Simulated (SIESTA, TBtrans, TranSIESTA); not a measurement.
## B chain with a C atom bridging one bond: current against bias, fitted and tested on a withheld row

System: B chain with a C atom bridging one bond, 14 B and 1 C in the cell. Cell as run: a = 9.000, b = 9.000, c = 21.900 Å, angles 90.0, 90.0, 90.0°, 15 atoms.

Method: LDA, numerical atomic orbitals (SZP), PseudoDojo norm-conserving files converted to PSML; open system by non-equilibrium Green functions (SIESTA 5.4.2, TranSIESTA 5.4.2 and TBtrans 5.4.2). The geometry stands as built, unrelaxed; at zero bias the first case bears forces up to 6.3 eV/Å on atoms away from the electrode layers.

Current through one cell, both spins, from the zero-bias transmission.

The table, with one value held back:

| bias (V) | current (μA) |
| --- | --- |
| 0 | 0.0 |
| 0.25 | 17.9 |
| 0.5 | 36.0 |
| 0.75 | 54.6 |
| 1 | ? |
| 1.25 | 93.3 |
| 1.5 | 112.8 |

Fit the rows given and predict the current at bias = 1 V.

**Law.** With a transmission fixed at zero bias and a window split evenly, the current is odd in the bias: the first term is the conductance and the next ones follow the change of the transmission across the window. In symbols, I = c1 V + c3 V³ + c5 V⁵, with current in μA.

**Fit.** Least squares on 5 rows gives c1 = 71.284, c3 = 3.0587 and c5 = -0.58552.

| bias (V) | computed | fit | computed − fit |
| --- | --- | --- | --- |
| 0.25 | 17.9 | 17.87 | 0.03 |
| 0.5 | 36.0 | 36.01 | -0.01 |
| 0.75 | 54.6 | 54.61 | -0.01 |
| 1.25 | 93.3 | 93.29 | 0.01 |
| 1.5 | 112.8 | 112.80 | 0.00 |

In this fit the linear term is a conductance of 0.92 G₀ (G₀ = 77.48 μS).

**Prediction.** At bias = 1 V the law predicts 73.76 μA. The computed value is 73.7 μA, within one unit of its last digit of the prediction. The row lies between fitted rows, so this is an interpolation. The miss is of the size of the rounding of the printed values.

Measured cost of this study's runs, whether or not they are used above (TBtrans, transmission, LDA, B14C, 15 atoms, k-mesh 1×1×2, basis SZP, transverse mesh 1×1): 6 runs, 1.5 s each, on 2 MPI ranks of Arm Neoverse V1, shared host.

Each time is that of one step. Some steps read the files of earlier runs, which need not all be listed here.

[Hosts, paths, dates, database ids (printed as entryN), source tags and the programs' standing remarks are cut or masked in the printed files.]
